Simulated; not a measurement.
# From HSE06 to G0W0: Te2Pt (1T monolayer), part 2 of 2

Aim: the quasiparticle gap of Te2Pt (1T monolayer), starting from HSE06.

HSE06, then G0W0 on it, plane waves, PAW. Known limits of the many-body steps: finite bands, screening cutoff and k mesh; no spin-orbit coupling in G0W0; no spin polarisation.

So far. Step 2 (The starting point: HSE06): Over mesh and listed points the gap is 1.204 eV, from k = Γ to k = (0.200, 0.000, 0.000). The least direct gap found is 1.416 eV, at k = (0.200, 0.000, 0.000). On the 3×3×1 mesh alone the same run gives 1.560 eV, so that mesh misses an edge of HSE06: 1.560 − 1.204 = +0.356 eV.

In doubt: masses and optical values from hybrid runs of this build are listed as unsure (step 3), which bears on the screening that GW takes from such a start.

## Step 3: The quasiparticle correction

G0W0 replaces the xc potential by a self-energy built once from the orbitals of the start. Levels are corrected in the window of bands that the input names, at points of the mesh.

This step: G0W0 on HSE06, plane waves, PAW; PAW set soft_1.

The input, input.yaml:

```yaml
crystal:
  lattice:
    - [4.0267128038, 0.0, 0.0]
    - [-2.0133564019, 3.4872355818, 0.0]
    - [0.0, 0.0, 28.7]
  atoms:
    - { symbol: Pt, position: [0.0, 0.0, 0.5] }
    - { symbol: Te, position: [0.3333333333, 0.6666666667, 0.5483232634] }
    - { symbol: Te, position: [0.6666666667, 0.3333333333, 0.4516767366] }
  periodic: [true, true, false]
kpoints:
  mp_grid: { grid: [6, 6, 1] }
hamiltonian:
  xc: hse06
  pseudopotentials: { kind: paw, paw: { folder: soft_1 } }
scf:
  occupations: { method: fixed }
gw:
  n_empty_bands: 363
  ecut_chi: 54.0
  qp_bands: [v2, c2]
  qp_kpoints: band_edges
  screening: { model: contour_deformation }
```

Started as:

```bash
> dft run input.yaml --threads 4 --pin off --max-ram 17510MiB --backend cpu --events-out ev --progress --plain --runs-dir out
```

Numbers of over 12 decimals in the logs are rounded to 6 here.

What it wrote:

```text
[...]
Crystal: 3 atoms, lattice volume = 403.008 Å³
Basis set: ecut = 420 eV, 7907 PW (Γ)
Bands: 30, of which v1, the nominal top of the filled ones, is band 25 counted from 1 (24 counted from 0)
Symmetry: 12 space group operations
[...]
k-points: 7 of 36
[...]
SCF iter   6: F=-26485.899375 eV  HF=-26485.899432 eV  |F-HF|=5.70e-5  |Δ(HF+E_count)|=   8.40e-5  Δρ=1.52e-4  dr2=8.01e-5  ethr=1.71e-6  ⟨swp⟩=3.7  Hψ=615  notcnv=0
SCF 1 stopped early in 6 iterations: F = -26485.899375 eV  dr2 = 8.01e-5
[...]
Frozen-core exchange: fock
SCF iter   1: F=—  HF=-26497.004647 eV  |F-HF|=—  |Δ(HF+E_count)|=         —  Δρ=2.65e-3  dr2=3.83e-2  ethr=1.60e-6  ⟨swp⟩=11.7  Hψ=1109  notcnv=0
[...]
SCF iter   6: F=-26497.007720 eV  HF=-26497.007720 eV  |F-HF|=1.63e-7  |Δ(HF+E_count)|=   1.05e-5  Δρ=6.95e-6  dr2=4.15e-6  ethr=6.49e-8  ⟨swp⟩=3.0  Hψ=535  notcnv=0
SCF 2 stopped early in 6 iterations: F = -26497.007720 eV  dr2 = 4.15e-6
hybrid outer 1: dexx = +1.321e-2 eV, tail = 7.50e-5 eV
[...]
Frozen-core exchange: fock
SCF iter   1: F=—  HF=-26497.007649 eV  |F-HF|=—  |Δ(HF+E_count)|=         —  Δρ=3.30e-5  dr2=1.97e-6  ethr=7.50e-7  ⟨swp⟩=3.6  Hψ=515  notcnv=0
[...]
SCF iter   3: F=-26497.007650 eV  HF=-26497.007650 eV  |F-HF|=1.48e-8  |Δ(HF+E_count)|=   1.28e-7  Δρ=5.43e-6  dr2=5.76e-8  ethr=8.79e-10  ⟨swp⟩=3.1  Hψ=506  notcnv=0
SCF 3 converged in 3 iterations: F = -26497.007650 eV  dr2 = 5.76e-8
[...]
NSCF: frozen V_eff on 7 k-points
Exchange-term sweep: 0 of 7 (spin, k) points
Exchange-term sweep: 1 of 7 (spin, k) points
Exchange-term sweep: 2 of 7 (spin, k) points
Exchange-term sweep: 3 of 7 (spin, k) points
Exchange-term sweep: 4 of 7 (spin, k) points
Exchange-term sweep: 5 of 7 (spin, k) points
Exchange-term sweep: 6 of 7 (spin, k) points
Exchange-term sweep: 7 of 7 (spin, k) points
G₀W₀ screening: q 1/7
[... further progress lines ...]
[...]
Free energy (F): -26497.007651 eV
Frozen-core exchange: fock
[...]
Internal energy: -26497.007651 eV  (E = F + TS)
E sigma→0 (E₀):  -26497.007651 eV
Fermi energy:    -5.135719 eV
[...]
--- Band table (eV; the first three rows and the last of 7) ---
  k-point 0: bands = [... 21 lower, -7.5121, -5.7510, -5.1357, -5.1357, -2.3134, -2.3134]
  k-point 1: bands = [... 21 lower, -8.0003, -6.0936, -5.5307, -5.3797, -3.7345, -2.5817]
  k-point 2: bands = [... 21 lower, -8.5363, -7.4628, -6.6335, -6.1699, -3.4970, -2.6104]
  k-point 6: bands = [... 21 lower, -9.0858, -7.8158, -7.2492, -7.2492, -3.5833, -3.5833]
  the weakly bound empty levels are not read free of the cell's end (exact_exchange)
  guard bands above this table: 3 of the run's 30 bands. The solve was not asked for them (output.publish_guard_bands: true or output.eigenvalues: true publishes all)
--- G₀W₀: contour deformation, 7 samples at zero and on the imaginary axis and 1 off it, 36 q-points, 363 empty bands' worth ---
  eigenvalues of the whole cell's RPA ε∞ on this k-mesh (on a slab, of 1 + 4πα/V) = 1.1778, 4.6984, 4.6984; static W/v taken at q = 0 is 0.428513
  bands read: the sum over 388 bands ends inside a degenerate multiplet in 1 slot, whose members it reads at an even weight; the widest, k=0: bands 388 to 389 (counted from 1) at 1/2 each
  gw.qp_kpoints: band_edges: 6 of 7 stored k-points solved, in 1 pass; an edge of the gap read off the rows below is read off those points alone
    valence top: of the k-points left out ik 3 came nearest to being solved in a further pass, in band 25 (counted from 1, as in the quasiparticle table): it holds the edge there only if its correction is more favourable than any solved in that band by at least 1.499 eV; those differ by 0.381 eV
    conduction bottom: of the k-points left out ik 3 came nearest to being solved in a further pass, in band 26 (counted from 1, as in the quasiparticle table): it holds the edge there only if its correction is more favourable than any solved in that band by at least 0.724 eV; those differ by 0.086 eV
    ik  band        ε_KS         Σx   Σc(E_QP)       V_xc       Z   E_QP_lin       E_QP  E_QP is
     0    24     -5.1357   -16.0078     0.8029   -15.2962  0.7393    -5.0446    -5.0443  root
     0    25     -5.1357   -16.0078     0.8029   -15.2962  0.7393    -5.0446    -5.0443  root
     0    26     -2.3134   -15.7351    -2.6885   -18.9998  0.7059    -1.7169    -1.7372  root
     0    27     -2.3134   -15.7351    -2.6885   -18.9998  0.7059    -1.7169    -1.7372  root
     1    24     -5.5307   -17.2973     1.1844   -16.2536  0.7364    -5.3906    -5.3899  root
     1    25     -5.3797   -14.4938     0.9334   -13.5337  0.7292    -5.4064    -5.4064  root
     1    26     -3.7345   -14.6792    -2.3202   -17.5525  0.7397    -3.1686    -3.1814  root
     1    27     -2.5817   -14.7453    -2.7800   -18.0678  0.7040    -2.0266    -2.0392  root
     2    24     -6.6335   -18.0168     1.7005   -16.4887  0.7167    -6.4628    -6.4612  root
     2    25     -6.1699   -16.4388     1.3448   -15.1612  0.7179    -6.1029    -6.1027  root
     2    26     -3.4970   -14.6205    -2.4206   -17.5722  0.7320    -2.9531    -2.9659  root
     2    27     -2.6104   -14.5921    -2.8577   -17.9752  0.7027    -2.0693    -2.0850  root
     4    24     -6.7272   -19.8577     1.9406   -18.1569  0.7132    -6.4905    -6.4875  root
     4    25     -5.5109   -16.1742     1.1657   -15.0700  0.7301    -5.4495    -5.4493  root
     4    26     -3.6390   -13.4355    -2.5181   -16.4440  0.7354    -3.1381    -3.1486  root
     4    27     -3.3387   -14.4220    -2.5761   -17.5312  0.7300    -2.7920    -2.8055  root
     5    24     -7.3119   -19.4152     2.3134   -17.3345  0.6958    -7.0818    -7.0792  root
     5    25     -6.5107   -18.0318     1.7852   -16.3973  0.7105    -6.3613    -6.3601  root
     5    26     -3.6309   -13.7644    -2.5058   -16.7680  0.7332    -3.1223    -3.1332  root
     5    27     -2.9900   -14.5953    -2.8659   -17.9792  0.7153    -2.4555    -2.4720  root
     6    24     -7.2492   -22.2326     2.7646   -19.8225  0.6924    -6.9011    -6.8947  root
     6    25     -7.2492   -22.2326     2.7646   -19.8225  0.6924    -6.9011    -6.8947  root
     6    26     -3.5833   -13.8160    -2.6287   -16.9411  0.7297    -3.0758    -3.0869  root
     6    27     -3.5833   -13.8160    -2.6287   -16.9411  0.7297    -3.0758    -3.0869  root
```

It took 8.4 min on 4 threads of Arm Neoverse V1, shared host; peak memory 11 GiB; 32 min of CPU time.

Numbers from this step:

| Item | Value |
| --- | --- |
| bands summed | 388 |
| plane waves in the screening matrix | 389 |
| q-points in the mesh | 36 |
| G0W0 gap over the corrected points | 1.863 eV |
| k of the valence top | 0, 0, 0 |
| k of the conduction bottom | 0, 0.1667, 0 |
| starting gap on the mesh | 1.401 eV |
| Z at the valence top | 0.7393 |
| Z at the conduction bottom | 0.7397 |
| least direct G0W0 gap over the corrected points | 2.209 eV |

Over 6 of 7 irreducible mesh points the G0W0 gap is 1.863 eV, from k = Γ to k = (0.000, 0.167, 0.000). The HSE06 gap of this run on the mesh is 1.401 eV. The two states that bound the G0W0 gap lie that far apart at the start, so the correction of the gap is 1.863 − 1.401 = +0.462 eV. The start of this run differs from the step before in mesh (3×3×1 and 6×6×1).

Labels follow the order of the start: v1 is the top filled band, c1 the lowest empty one; levels that stay degenerate share a row, the window can cut a multiplet, doubted levels are not marked in this list, bands outside the window were not corrected, and the list may be a part of the corrected levels. Levels before and after the correction, in eV, zero at the valence-band top of each column:

```tsv
	conduction bottom	valence top
HSE06	1.40	0.00
G0W0	1.86	0.00
```

```tsv
	level	occupation	energy (eV)
HSE06	Γ v2-v1	2	0.000
HSE06	Γ c1-c2	0	2.822
HSE06	(0 0.167 0) v2	2	-0.395
HSE06	(0 0.167 0) v1	2	-0.244
HSE06	(0 0.167 0) c1	0	1.401
HSE06	(0 0.167 0) c2	0	2.554
G0W0	Γ v2-v1	2	0.000
G0W0	Γ c1-c2	0	3.307
G0W0	(0 0.167 0) v2	2	-0.346
G0W0	(0 0.167 0) v1	2	-0.362
G0W0	(0 0.167 0) c1	0	1.863
G0W0	(0 0.167 0) c2	0	3.005
```

The parts of the quasiparticle energy for the two states that bound the G0W0 gap, in eV on the run's own scale (QP = start + Σx + Σc − Vxc, with Σc at the quasiparticle energy):

```tsv
edge	k	band	start	Σx	Σc	Vxc	Z	QP
valence top	Γ	24	−5.136	−16.008	0.803	−15.296	0.739	−5.044
conduction bottom	(0.000, 0.167, 0.000)	26	−3.735	−14.679	−2.320	−17.552	0.740	−3.181
```

For a hybrid start, Vxc holds its share of exact exchange.

## Step 4: Side by side

Each gap is the least one over the points named; times are wall times on shared hosts, not benchmarks. A G0W0 time includes the run's own self-consistent start. Runs with listed points see these and the mesh alone, so an edge that moves elsewhere is missed.

```tsv
level	mesh	files, cutoff	bands summed, screening	points	gap (eV)	valence top	conduction bottom	least direct gap (eV)	time
HSE06	3×3×1	soft_1 PAW, 420 eV	-	mesh and listed points	1.204	Γ	(0.200, 0.000, 0.000)	1.416	56 s
G0W0@HSE06	6×6×1	soft_1 PAW, 420 eV	388, 54 eV	6 of 7 irreducible mesh points	1.863	Γ	(0.000, 0.167, 0.000)	2.209	8.4 min
```

## Step 5: What came out

```yaml
hse06_gap_over_mesh_and_listed_points: 1.204 eV, from k = Γ to k = (0.200, 0.000, 0.000)
g0w0_hse06_gap_over_6_of_7_irreducible_mesh_points: 1.863 eV, from k = Γ to k = (0.000, 0.167, 0.000)
gw_settings: 6×6×1 mesh, 363 empty bands, screening to 54 eV, PAW set soft_1 files
known_limits: finite bands, screening cutoff and k mesh; no spin-orbit coupling in G0W0; no spin polarisation
```

In words: Over 6 of 7 irreducible mesh points the G0W0 gap is 1.863 eV, from k = Γ to k = (0.000, 0.167, 0.000). The HSE06 gap of this run on the mesh is 1.401 eV. The two states that bound the G0W0 gap lie that far apart at the start, so the correction of the gap is 1.863 − 1.401 = +0.462 eV. The valence state moves by −5.044 − (−5.136) = +0.092 eV and the conduction state by −3.181 − (−3.735) = +0.554 eV, on the run's own scale; how far single levels stand from their limit in bands is not shown. Over mesh and listed points, HSE06 puts the conduction bottom at k = (0.200, 0.000, 0.000), where no G0W0 correction was computed. The G0W0 gap over the whole zone is therefore not known from this run; at its settings it can only be equal to or under the 1.863 eV found, and no correction is carried over from another point. For the start itself the gap is 1.204 eV over mesh and listed points and 1.401 eV on the mesh of the G0W0 run, in runs that differ in mesh (3×3×1 and 6×6×1). No second run with other bands and screening cutoff is shown, so the distance to the basis limit is not known. On another start, G0W0@PBE runs of this series (6×6×1 mesh, soft_1 PAW; not shown as steps) give 1.420 eV with 153 bands and 27 eV, 1.549 eV with 388 bands and 54 eV and 1.617 eV with 806 bands and 90 eV. G0W0 on other starts in this series, not shown as steps and not all at these settings: 1.549 eV on PBE (6×6×1, soft_1 PAW, 388 bands, 54 eV). Two runs of this series at another level, not shown as steps, test spin-orbit coupling. PBE+SOC against PBE: 0.417 − 0.799 = −0.382 eV. Mesh, set of files and cutoff are the same, but the conduction bottom lies at another k point, so this need not be the shift of one pair of states. What spin-orbit coupling does to the G0W0 levels was not computed, so no sum with the G0W0 gap is formed. The G0W0 runs are scalar-relativistic. The runs have no spin polarisation, and the cell holds Pt; whether a magnetic state lies lower is not shown here. Where d states form a band edge, one-shot GW is known to depend on its start; the orbital character of the edges was not analysed here. No pair of G0W0 runs that differ in the mesh alone is shown (6×6×1 is a supercell whose nearest images lie 24 Å apart), so the error from the mesh is not known here. G0W0 is shown with one set of atomic data (soft_1 PAW), so the error from the files is not known here.

[Paths, hosts, dates, memory and timing lines, banners, echoed tables and standing remarks are left out of the program output.]

[Logs are printed without paths, hosts, clocks, repeated set-up lines and the standing remarks that a program may print on its own settings, such as how far it seeks lower states.]

[Runs of the session that timed out or met a known fault of the program may be left out.]

[Cells called generated may have been cut or substituted from an entry of the Crystallography Open Database or the Materials Project.]

[Hosts, paths, dates, database ids (printed as entryN), source tags and the programs' standing remarks are cut or masked in the printed files.]
